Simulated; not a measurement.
# WO2 monolayer (1T) under uniaxial strain along a, the zigzag direction, with the width clamped, part 2 of 3

Wanted: the shifts of the zone-centre modes of WO2 monolayer (1T) with strain.

DFT LDA, scalar-relativistic, plane waves, PAW; PAW set soft_1.

So far: The structure; A rough relaxation first; Relaxation.

## 4. Tight relaxation

Phonons need small forces and stress, so the relaxation is finished with tight tolerances on 18×18×1 k points.

Contents of input.yaml:

```yaml
crystal:
  lattice:
    - [2.8549170673, 0.0, 0.0]
    - [-1.4274585337, 2.4724307059, 0.0]
    - [0.0, 0.0, 28.308]
  atoms:
    - { symbol: W, position: [0.0, 0.0, 0.3532570298] }
    - { symbol: O, position: [0.3333333333, 0.6666666667, 0.3950417703] }
    - { symbol: O, position: [0.6666666667, 0.3333333333, 0.3114722893] }
  periodic: [true, true, false]
kpoints:
  mp_grid: { grid: [18, 18, 1] }
hamiltonian:
  xc: lda
  pseudopotentials: { kind: paw, paw: { folder: soft_1 }, xc_functional: pbe }
scf:
  occupations: { method: methfessel_paxton, width: 0.2 }
output:
  forces: true
  stress: true
  eigenvalues: true
  write_density: true
  write_potential: true
  elf: true
  volumetric_format: npy
relax:
  adjacent_minimum: "off"
  f_tol: 0.001
  max_steps: 60
  cell: { stress_2d_tol: 0.002 }
```

Run with:

```console
dft run input.yaml --threads 4 --pin off --max-ram 16384MiB --backend cpu --events-out ev --progress --plain --runs-dir out
```

Numbers of over 12 decimals in the logs are rounded to 6 here.

The program printed:

```text
[...]
Crystal: 3 atoms, lattice volume = 199.814 Å³
Basis set: ecut = 420 eV, 3923 PW (Γ)
Bands: 17, of which v1, the nominal top of the filled ones, is band 13 counted from 1 (12 counted from 0)
Symmetry: 12 space group operations
[...]
k-points: 37 of 324
[...]
--- Relaxed structure (2 steps of the walk, 2 accepted, 1 SCFs on fresh bases) ---
[...]
cell:  # Å, volume = 199.7641 Å³
    - [2.854557, 2.8863779399689932e-11, 0]
    - [-1.427279, 2.472119, 0]
    - [0, 0, 28.308]
  atoms:
    - { symbol: W, position: [0, 0, 0.353257] }
    - { symbol: O, position: [0.333333, 0.666667, 0.395048] }
    - { symbol: O, position: [0.666667, 0.333333, 0.311466] }
[key lines of the parts left out:]
SCF converged after 6 iterations
Free energy (F): -11240.971513 eV
Fermi energy:    -6.251735 eV
P = ½ c Tr σ = 0.0010 N/m
```

Run time: 2.7 s. Hardware: 4 threads of AMD EPYC 9R45, shared host; peak memory 0.59 GiB.

Little changed from the start: no atom moved by 0.005 Å and no cell edge by 0.1 %.

This step gave:

```
area per atom : 2.352 Å²
```

ELF in the ac plane at fractional y = 0.333, with atoms of O within 0.2 Å of it. It is the smooth field of the valence electrons, not physical close to the nuclei.

Ten even steps from '_' (0.00) to '@' (0.80), each cell a mean:
```
______________________________
______________________________
______________________________
______________________________
______________________________
______________________________
______________________________
______________________________
______________________________
______________________________
______________________________
______________________________
______________________________
::::----::::..______________..
++********++--....______....--
::--====--::::--====++====--::
++::....::++%%@@@@%%##%%@@@@%%
..________..--==++******++==--
______________________________
______________________________
______________________________
______________________________
______________________________
______________________________
```
Columns run along a (2.9 Å), rows up along c (28.3 Å). Atoms in or near the plane, at fractional coordinates: O at (0.67, 0.31).

Electrostatic potential energy in the ac plane at fractional y = 0.333, with atoms of O within 0.2 Å of it. With pseudopotentials it is smooth inside the atoms' cores, unlike the true potential.

Ten even steps from '0' (-23 eV) to '9' (0 eV), each cell a mean:
```
999999999999999
999999999999999
999999999999999
999999999999999
999999999999999
999999999999999
999999999999999
999999999999999
999999999999999
999999999999999
999999999999999
999999999999999
999999999999999
999999999999999
655556778888877
000000244555442
777777610000016
999999999989999
999999999999999
999999999999999
999999999999999
999999999999999
999999999999999
999999999999999
```
Columns run along a (2.9 Å; values clipped at the 3rd and 97th percentile), rows up along c (28.3 Å). Atoms in or near the plane, at fractional coordinates: O at (0.67, 0.31).

Valence density in the ac plane at fractional y = 0.333, with atoms of O within 0.2 Å of it. It is the smooth field of the valence electrons, not physical close to the nuclei.

Values in e/Å³, 24 rows by 15 columns, each cell a mean:
```
0.0 0.0 0.0 0.0 0.0 0.0 0.0 0.0 0.0 0.0 0.0 0.0 0.0 0.0 0.0
0.0 0.0 0.0 0.0 0.0 0.0 0.0 0.0 0.0 0.0 0.0 0.0 0.0 0.0 0.0
0.0 0.0 0.0 0.0 0.0 0.0 0.0 0.0 0.0 0.0 0.0 0.0 0.0 0.0 0.0
0.0 0.0 0.0 0.0 0.0 0.0 0.0 0.0 0.0 0.0 0.0 0.0 0.0 0.0 0.0
0.0 0.0 0.0 0.0 0.0 0.0 0.0 0.0 0.0 0.0 0.0 0.0 0.0 0.0 0.0
0.0 0.0 0.0 0.0 0.0 0.0 0.0 0.0 0.0 0.0 0.0 0.0 0.0 0.0 0.0
0.0 0.0 0.0 0.0 0.0 0.0 0.0 0.0 0.0 0.0 0.0 0.0 0.0 0.0 0.0
0.0 0.0 0.0 0.0 0.0 0.0 0.0 0.0 0.0 0.0 0.0 0.0 0.0 0.0 0.0
0.0 0.0 0.0 0.0 0.0 0.0 0.0 0.0 0.0 0.0 0.0 0.0 0.0 0.0 0.0
0.0 0.0 0.0 0.0 0.0 0.0 0.0 0.0 0.0 0.0 0.0 0.0 0.0 0.0 0.0
0.0 0.0 0.0 0.0 0.0 0.0 0.0 0.0 0.0 0.0 0.0 0.0 0.0 0.0 0.0
0.0 0.0 0.0 0.0 0.0 0.0 0.0 0.0 0.0 0.0 0.0 0.0 0.0 0.0 0.0
0.0 0.0 0.0 0.0 0.0 0.0 0.0 0.0 0.0 0.0 0.0 0.0 0.0 0.0 0.0
0.1 0.1 0.1 0.1 0.1 0.1 0.0 0.0 0.0 0.0 0.0 0.0 0.0 0.0 0.0
0.4 0.6 0.7 0.7 0.6 0.4 0.3 0.2 0.1 0.1 0.1 0.1 0.1 0.2 0.3
0.7 0.9 1.1 1.1 0.9 0.7 0.5 0.5 0.6 0.6 0.7 0.6 0.6 0.5 0.5
0.4 0.2 0.2 0.2 0.2 0.4 0.7 1.5 3.1 4.9 5.7 4.9 3.1 1.5 0.7
0.0 0.0 0.0 0.0 0.0 0.0 0.1 0.1 0.2 0.2 0.2 0.2 0.2 0.1 0.1
0.0 0.0 0.0 0.0 0.0 0.0 0.0 0.0 0.0 0.0 0.0 0.0 0.0 0.0 0.0
0.0 0.0 0.0 0.0 0.0 0.0 0.0 0.0 0.0 0.0 0.0 0.0 0.0 0.0 0.0
0.0 0.0 0.0 0.0 0.0 0.0 0.0 0.0 0.0 0.0 0.0 0.0 0.0 0.0 0.0
0.0 0.0 0.0 0.0 0.0 0.0 0.0 0.0 0.0 0.0 0.0 0.0 0.0 0.0 0.0
0.0 0.0 0.0 0.0 0.0 0.0 0.0 0.0 0.0 0.0 0.0 0.0 0.0 0.0 0.0
0.0 0.0 0.0 0.0 0.0 0.0 0.0 0.0 0.0 0.0 0.0 0.0 0.0 0.0 0.0
```
Columns run along a (2.9 Å), rows up along c (28.3 Å). Atoms in or near the plane, at fractional coordinates: O at (0.67, 0.31).

The largest force component left is 0.059 meV/Å, within the tolerances set.

## 5. Modes at rest

Phonons follow from the second derivative of the energy, found here by linear response.

The modes at rest are the reference of the series.

input.yaml, the sections that differ from step 4:

```yaml
crystal:
  lattice:
    - [2.8545574223, 0.0, 0.0]
    - [-1.4272787112, 2.4721192442, 0.0]
    - [0.0, 0.0, 28.308]
  atoms:
    - { symbol: W, position: [0.0, 0.0, 0.3532570298] }
    - { symbol: O, position: [0.3333333333, 0.6666666667, 0.3950480672] }
    - { symbol: O, position: [0.6666666667, 0.3333333333, 0.3114659924] }
  periodic: [true, true, false]
output:
  eigenvalues: true
phonons:
  method: dfpt
# kpoints, hamiltonian, scf: as in step 4
# relax: removed
```

The program printed:

```text
Warning: crystal.symmetry: narrowed to the stabiliser of the run's FFT grids — unitary ops 12 → 6. A phonons.method: dfpt run fills in the rows of the dynamical matrix that it does not solve by its symmetry operations, which is exact only for operations that map its FFT grids onto themselves: filled in by any other, the frequencies could depend on the order in which like atoms are typed, or, by more than the grids' own error, on where the crystal sits among the grids' points. Excluded: 6 operations. The run can therefore solve more perturbations, solve them on more k-points, or both, and cost more. [rest of the remark cut]
[...]
Crystal: 3 atoms, lattice volume = 199.764 Å³
Basis set: ecut = 420 eV, 3923 PW (Γ), exchange–correlation on 40×40×384 points (8 copies of the dense FFT grid, shifted against one another)
Bands: 17, of which v1, the nominal top of the filled ones, is band 13 counted from 1 (12 counted from 0)
Symmetry: 12 space group operations
k-points: 91 of 324 (irreducible under 2 space group operations, time reversal used)
[...]
SCF iter   1: F=—  HF=-11243.316633 eV  |F-HF|=—  |Δ(HF+E_count)|=         —  Δρ=6.77e-2  dr2=9.90e0  ethr=3.10e-3  ⟨swp⟩=11.6  Hψ=13344  notcnv=0
[...]
SCF iter  10: F=-11240.971462 eV  HF=-11240.971462 eV  |F-HF|=2.91e-11  |Δ(HF+E_count)|=  3.53e-10  S|Δr|=    0.00e0  Δρ=2.79e-8  dr2=1.14e-12  ethr=1.00e-12  ⟨swp⟩=16.9  Hψ=14816  notcnv=0
SCF 1 converged in 10 iterations: F = -11240.971462 eV  dr2 = 1.14e-12
[...]
DFPT response loops at Γ: preconditioner auto → none (partly filled bands, converged f_vac=0.812); β = 0.50; Broyden in place of MSR1
SCF converged after 10 iterations
[...]
Free energy (F): -11240.971462 eV
[...]
Internal energy: -11240.970313 eV  (E = F + TS)
E sigma→0 (E₀):  -11240.971175 eV
Entropy (-TS):   -0.001149 eV (-0.383 meV/atom)
Fermi energy:    -6.251777 eV
[...]
--- Band table (eV; the first three rows and the last of 91) ---
  k-point 0: bands = [... 9 lower, -10.6734, -9.7537, -9.7537, -6.7144, -6.7144, -5.5353, -2.5071, -1.5864]
  k-point 1: bands = [... 9 lower, -10.5660, -9.9971, -9.8507, -6.7216, -6.5942, -5.5220, -2.3397, -1.7322]
  k-point 2: bands = [... 9 lower, -10.6291, -10.3087, -10.0849, -6.7885, -6.2843, -5.4605, -2.1446, -1.7223]
  k-point 90: bands = [... 9 lower, -12.1066, -11.5946, -10.5405, -6.3346, -5.7074, -3.5104, -1.0822, -0.4249]
--- Phonons (Γ-DFPT): 6 representative perturbations + reference, on 91 of 324 k-points (Σ response iterations 35) ---
  ASR residual: 3.547e-5 → 0.000e0 eV/Å²; symmetrization residual: 1.613e-5 eV/Å²
  The last average, over the group as it would stand without the narrowing to the FFT grids, took up to 4.038e-7 eV/Å² of the zone centre's force constants
  ASR residual per site (eV/Å²): 1.94e-5 3.46e-5 3.55e-5
  Γ frequencies (cm⁻¹): 0.00 0.00 0.00 354.88 354.88 411.68 411.68 586.37 627.12
  non-analytic LO–TO correction: not included (Born effective charges unavailable; polar crystals: no LO–TO splitting at Γ)
```

Run time: 20 s. Hardware: 4 threads; peak memory 1.2 GiB.

This step gave:

- sum-rule residual before enforcement: 3.55e-5 eV/Å²
- point group: -3m
- highest optical mode at the zone centre (no LO-TO term): 627.1 cm⁻¹
- lowest optical zone-centre mode: 354.9 cm⁻¹

Patterns of degenerate modes are one choice out of their space. The modes at Γ (shares of kinetic energy by element, %):

| mode | frequency (cm⁻¹) | symmetry | W % | O % |
| --- | --- | --- | --- | --- |
| 1 | 0.0 | acoustic | 85 | 15 |
| 2 | 0.0 | acoustic | 85 | 15 |
| 3 | 0.0 | acoustic | 85 | 15 |
| 4 | 354.9 | Eu | 15 | 85 |
| 5 | 354.9 | Eu | 15 | 85 |
| 6 | 411.7 | Eg | 0 | 100 |
| 7 | 411.7 | Eg | 0 | 100 |
| 8 | 586.4 | A2u | 15 | 85 |
| 9 | 627.1 | A1g | 0 | 100 |

Displacements in mode 5 (354.9 cm⁻¹), the largest set to 1:
```
W1  -0.17  0.00  0.00
O2   1.00  0.00  0.00
O3   1.00  0.00  0.00
```

Displacements in mode 8 (586.4 cm⁻¹), the largest set to 1:
```
W1   0.00  0.00 -0.17
O2   0.00  0.00  1.00
O3   0.00  0.00  1.00
```

Before it was imposed, the acoustic sum rule was missed by 3.5e-5 eV/Å². Small misses are needed for a sound result but don't prove that mesh and cutoff are converged. The lowest optical mode is real, 355 cm⁻¹.

## 6. A member of the series: uniaxial strain of +5 % along a, the zigzag direction, with the width clamped

The cell takes a uniaxial strain of +5 % along a, the zigzag direction, with the width clamped. The cell is held, and the atoms relax in it.

input.yaml, the sections that differ from step 5:

```yaml
crystal:
  lattice:
    - [2.9972852933, 0.0, 0.0]
    - [-1.4986426467, 2.4721192442, 0.0]
    - [0.0, 0.0, 28.308]
  atoms:
    - { symbol: W, position: [0.0, 0.0, 0.3532570298] }
    - { symbol: O, position: [0.3420967173, 0.6841934346, 0.3939138789] }
    - { symbol: O, position: [0.6579032827, 0.3158065654, 0.3126001807] }
  periodic: [true, true, false]
output:
  forces: true
  stress: true
  eigenvalues: true
relax:
  adjacent_minimum: "off"
  f_tol: 0.001
  max_steps: 60
# kpoints, hamiltonian, scf: as in step 5
# phonons: removed
```

The program printed:

```text
[...]
--- Relaxed structure (5 steps of the walk, 5 accepted, 0 SCFs on fresh bases) ---
  F+E_penalty+E_count = -11240.90475075 eV   max|allowed force component| = 3.627e-4 eV/Å
  cell:  # Å, volume = 209.7523 Å³
    - [2.9972852933, 3.031086009795998e-11, 0.0]
    - [-1.498642646675, 2.472119, 0.0]
    - [0.0, 0.0, 28.308]
  atoms:
    - { symbol: W, position: [0, 0, 0.3532570298] }
    - { symbol: O, position: [0.343951, 0.687902, 0.393622] }
    - { symbol: O, position: [0.656049, 0.312098, 0.312892] }
[key lines of the parts left out:]
SCF converged after 3 iterations
Free energy (F): -11240.904751 eV
Fermi energy:    -6.050455 eV
P = ½ c Tr σ = -4.9196 N/m
```

Elapsed: 7.3 s, on 4 threads; peak memory 0.71 GiB.

The steps of the relaxation:

| step | energy less that of the first step (eV) | largest force component (eV/Å) |
| --- | --- | --- |
| 1 | 0.0000 | 0.1747 |
| 2 | -0.0020 | 0.0435 |
| 3 | -0.0022 | 0.0185 |
| 4 | -0.0022 | 0.0003 |
| 5 | -0.0022 | 0.0004 |

The run keeps the 4 symmetry operations that it works with, so distortions that break them were not tested.

The atoms that moved most (Å):

| atom | dx | dy | dz | length |
| --- | --- | --- | --- | --- |
| O3 | 0.000 | -0.009 | 0.008 | 0.012 |
| O2 | 0.000 | 0.009 | -0.008 | 0.012 |

The relaxed structure:

```cif
data_structure
_symmetry_space_group_name_H-M 'P 1'
_symmetry_Int_Tables_number 1
_cell_length_a 2.9973
_cell_length_b 2.8909
_cell_length_c 28.3080
_cell_angle_alpha 90.000
_cell_angle_beta 90.000
_cell_angle_gamma 121.225
_cell_volume 209.75
loop_
_atom_site_label
_atom_site_type_symbol
_atom_site_fract_x
_atom_site_fract_y
_atom_site_fract_z
_atom_site_occupancy
W1 W 0.00000 0.00000 0.35326 1
O2 O 0.34395 0.68790 0.39362 1
O3 O 0.65605 0.31210 0.31289 1
```

Numbers from this step:

- area per atom: 2.47 Å²

The largest force component left is 0.36 meV/Å.

## 7. Zone-centre modes of the member: uniaxial strain of +5 % along a, the zigzag direction, with the width clamped

The zone-centre modes follow for uniaxial strain of +5 % along a, the zigzag direction, with the width clamped.

input.yaml, the sections that differ from step 6:

```yaml
crystal:
  lattice:
    - [2.9972852933, 0.0, 0.0]
    - [-1.4986426467, 2.4721192442, 0.0]
    - [0.0, 0.0, 28.308]
  atoms:
    - { symbol: W, position: [0.0, 0.0, 0.3532570298] }
    - { symbol: O, position: [0.343951186, 0.687902372, 0.3936223957] }
    - { symbol: O, position: [0.656048814, 0.312097628, 0.3128916639] }
  periodic: [true, true, false]
output:
  eigenvalues: true
phonons:
  method: dfpt
# kpoints, hamiltonian, scf: as in step 6
# relax: removed
```

The program printed:

```text
[...]
Crystal: 3 atoms, lattice volume = 209.752 Å³
Basis set: ecut = 420 eV, 4043 PW (Γ), exchange–correlation on 48×48×384 points (8 copies of the dense FFT grid, shifted against one another)
Bands: 17, of which v1, the nominal top of the filled ones, is band 13 counted from 1 (12 counted from 0)
Symmetry: 4 space group operations
k-points: 91 of 324 (irreducible under 2 space group operations, time reversal used)
[...]
SCF iter   1: F=—  HF=-11243.367986 eV  |F-HF|=—  |Δ(HF+E_count)|=         —  Δρ=6.72e-2  dr2=1.03e1  ethr=3.10e-3  ⟨swp⟩=11.0  Hψ=13206  notcnv=0
[...]
SCF iter  10: F=-11240.904681 eV  HF=-11240.904681 eV  |F-HF|=2.33e-10  |Δ(HF+E_count)|=   1.51e-8  S|Δr|=    0.00e0  Δρ=5.94e-8  dr2=5.01e-12  ethr=1.00e-12  ⟨swp⟩=15.4  Hψ=17227  notcnv=0
SCF 1 converged in 10 iterations: F = -11240.904681 eV  dr2 = 5.01e-12
[...]
SCF converged after 10 iterations
[...]
Free energy (F): -11240.904681 eV
[...]
Internal energy: -11240.904293 eV  (E = F + TS)
E sigma→0 (E₀):  -11240.904584 eV
Entropy (-TS):   -0.000388 eV (-0.129 meV/atom)
Fermi energy:    -6.050504 eV
[...]
--- Band table (eV; the first three rows and the last of 91) ---
  k-point 0: bands = [... 9 lower, -10.4464, -9.8595, -9.6390, -7.0708, -6.2663, -5.0593, -2.6261, -1.4967]
  k-point 1: bands = [... 9 lower, -10.3399, -9.9628, -9.8539, -6.9412, -6.2896, -5.0623, -2.4473, -1.6608]
  k-point 2: bands = [... 9 lower, -10.4159, -10.2078, -10.0961, -6.6108, -6.3622, -5.0563, -2.0098, -1.8979]
  k-point 90: bands = [... 9 lower, -11.6515, -11.5340, -10.3938, -6.1340, -5.3848, -4.5205, -1.1622, -0.8115]
[...]
ASR residual: 1.337e-4 → 0.000e0 eV/Å²; symmetrization residual: 4.342e-6 eV/Å²
[...]
ASR residual per site (eV/Å²): 1.34e-4 4.17e-5 4.38e-5
  Γ frequencies (cm⁻¹): 0.00 0.00 0.00 320.60 342.47 390.32 397.44 555.30 604.88
[...]
```

Wall time 27 s (4 threads); peak memory 1.3 GiB.

Numbers from this step:

* sum-rule residual before enforcement: 1.34e-4 eV/Å²
* point group: 2/m
* highest optical mode at the zone centre (no LO-TO term): 604.9 cm⁻¹
* lowest optical zone-centre mode: 320.6 cm⁻¹

Patterns of degenerate modes are one choice out of their space. Modes at Γ, with each element's share of the kinetic energy:

| mode | frequency (cm⁻¹) | symmetry | W % | O % |
| --- | --- | --- | --- | --- |
| 1 | 0.0 | acoustic | 85 | 15 |
| 2 | 0.0 | acoustic | 85 | 15 |
| 3 | 0.0 | acoustic | 85 | 15 |
| 4 | 320.6 | Au | 15 | 85 |
| 5 | 342.5 | Bu | 15 | 85 |
| 6 | 390.3 | Bg | 0 | 100 |
| 7 | 397.4 | Ag | 0 | 100 |
| 8 | 555.3 | Bu | 15 | 85 |
| 9 | 604.9 | Ag | 0 | 100 |

Displacements in mode 4 (320.6 cm⁻¹), the largest set to 1:
```
W1  -0.17  0.00  0.00
O2   1.00  0.00  0.00
O3   1.00  0.00  0.00
```

Displacements in mode 9 (604.9 cm⁻¹), the largest set to 1:
```
W1   0.00  0.00  0.00
O2   0.00  0.00  1.00
O3   0.00  0.00 -1.00
```

The lowest optical mode is real, 321 cm⁻¹, and the highest lies at 604.9 cm⁻¹.

Between step 5 and this run (strain 5 %) the value for the highest optical mode at the zone centre (no LO-TO term) moves from 627 cm⁻¹ to 605 cm⁻¹ (-4 %).

## 8. Relaxation of a member: uniaxial strain of -3 % along a, the zigzag direction, with the width clamped

The cell takes a uniaxial strain of -3 % along a, the zigzag direction, with the width clamped. The cell is held, and the atoms relax in it.

input.yaml, the sections that differ from step 7:

```yaml
crystal:
  lattice:
    - [2.7689206997, 0.0, 0.0]
    - [-1.3844603499, 2.4721192442, 0.0]
    - [0.0, 0.0, 28.308]
  atoms:
    - { symbol: W, position: [0.0, 0.0, 0.3532570298] }
    - { symbol: O, position: [0.328120827, 0.656241654, 0.3956150431] }
    - { symbol: O, position: [0.671879173, 0.343758346, 0.3108990165] }
  periodic: [true, true, false]
output:
  forces: true
  stress: true
  eigenvalues: true
relax:
  adjacent_minimum: "off"
  f_tol: 0.001
  max_steps: 60
# kpoints, hamiltonian, scf: as in step 7
# phonons: removed
```

The program printed:

```text
[...]
Crystal: 3 atoms, lattice volume = 193.771 Å³
Basis set: ecut = 420 eV, 3803 PW (Γ)
Bands: 17, of which v1, the nominal top of the filled ones, is band 13 counted from 1 (12 counted from 0)
Symmetry: 4 space group operations
[...]
k-points: 91 of 324
[...]
F+E_penalty+E_count = -11240.95101148 eV   max|allowed force component| = 1.970e-4 eV/Å
  cell:  # Å, volume = 193.7712 Å³
    - [2.7689206997, 2.8001509992530517e-11, 0.0]
    - [-1.384460349875, 2.472119, 0.0]
    - [0.0, 0.0, 28.308]
  atoms:
    - { symbol: W, position: [0, -1.1695252160986672e-19, 0.3532570298] }
    - { symbol: O, position: [0.325193, 0.650387, 0.395916] }
    - { symbol: O, position: [0.674807, 0.349613, 0.310598] }
[key lines of the parts left out:]
SCF converged after 2 iterations
Free energy (F): -11240.951011 eV
Fermi energy:    -6.399247 eV
P = ½ c Tr σ = 3.3166 N/m
```

The job ended after 7.2 s (4 threads; peak memory 0.68 GiB).

(Continued in part 3 of 3.)

[Logs are printed without paths, hosts, clocks, repeated set-up lines and the standing remarks that a program may print on its own settings, such as how far it seeks lower states.]

[Hosts, paths, dates, database ids (printed as entryN), source tags and the programs' standing remarks are cut or masked in the printed files.]
